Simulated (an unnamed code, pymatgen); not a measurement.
**YbB: diffraction from a script**

Aim: the powder lines of YbB, from the structure by a short script. A made-up structure: cell and coordinates come from a PBE relaxation of a made-up starting structure.

Library: pymatgen 2026.9.24; kinematic powder neutron diffraction, constant wavelength, bound coherent scattering lengths of natural elements, Lorentz factor 1/(sin² θ cos θ), nuclear scattering alone.

## Run 1: neutrons of λ = 2.41 Å (absorption by B left out)

run.py:

```python
from pymatgen.analysis.diffraction.neutron import NDCalculator
from pymatgen.core import Lattice, Structure

s = Structure.from_spacegroup(
    "Cmcm", Lattice.orthorhombic(3.52046, 12.93689, 3.16712),
    ["Yb", "B"],
    [[0, 0.13002, 0.75],
     [0, 0.48117, 0.75]], tol=1e-3)
print(s.composition.formula, "|", len(s), "sites | density %.3f g/cm^3" % s.density)
calc = NDCalculator(wavelength=2.41, debye_waller_factors={"Yb": 0.58, "B": 1.22})
pat = calc.get_pattern(s, two_theta_range=(5, 80))
print("2theta      d       I   hkl x multiplicity")
for tt, d, i, hkls in zip(pat.x, pat.d_hkls, pat.y, pat.hkls):
    if i >= 0.5:
        print("%7.3f %7.4f %7.2f  " % (tt, d, i) + " ".join("(" + " ".join(map(str, h["hkl"])) + ")x%d" % h["multiplicity"] for h in hkls))
```

```console
$ python run.py
```

```text
Yb4 B4 | 8 sites | density 8.466 g/cm^3
2theta      d       I   hkl x multiplicity
 21.473  6.4684   24.04  (0 2 0)x2
 41.554  3.3969    7.96  (1 1 0)x4
 43.749  3.2342   19.46  (0 4 0)x2
 50.128  2.8445   64.83  (0 2 1)x4
 52.445  2.7271  100.00  (1 3 0)x4
 62.689  2.3165   66.91  (1 1 1)x8
 64.351  2.2628    5.24  (0 4 1)x4
 67.955  2.1561    6.13  (0 6 0)x2
 70.617  2.0849   39.89  (1 5 0)x4
 71.337  2.0666   55.49  (1 3 1)x8
```

Time and hardware: 2.1 s on 4 threads of Arm Neoverse N1, with other jobs on the host, peak memory 0.19 GiB.

10 lines are printed; the strongest is 130 at 52.45° (d = 2.727 Å).

**Reading.** The cell of run 1 is orthorhombic, Cmcm. All indices obey h+k=2n, so the lattice is C-centred (C). Further conditions: h0l: l=2n (conditions on zones mark glide planes, those on rows screw axes). Absences alone leave Cmc2_1, C2cm and Cmcm; intensities must choose among them.

[Logs are printed without paths, hosts, clocks, repeated set-up lines and the standing remarks that a program may print on its own settings, such as how far it seeks lower states.]

[A formula made up here can match a known compound.]
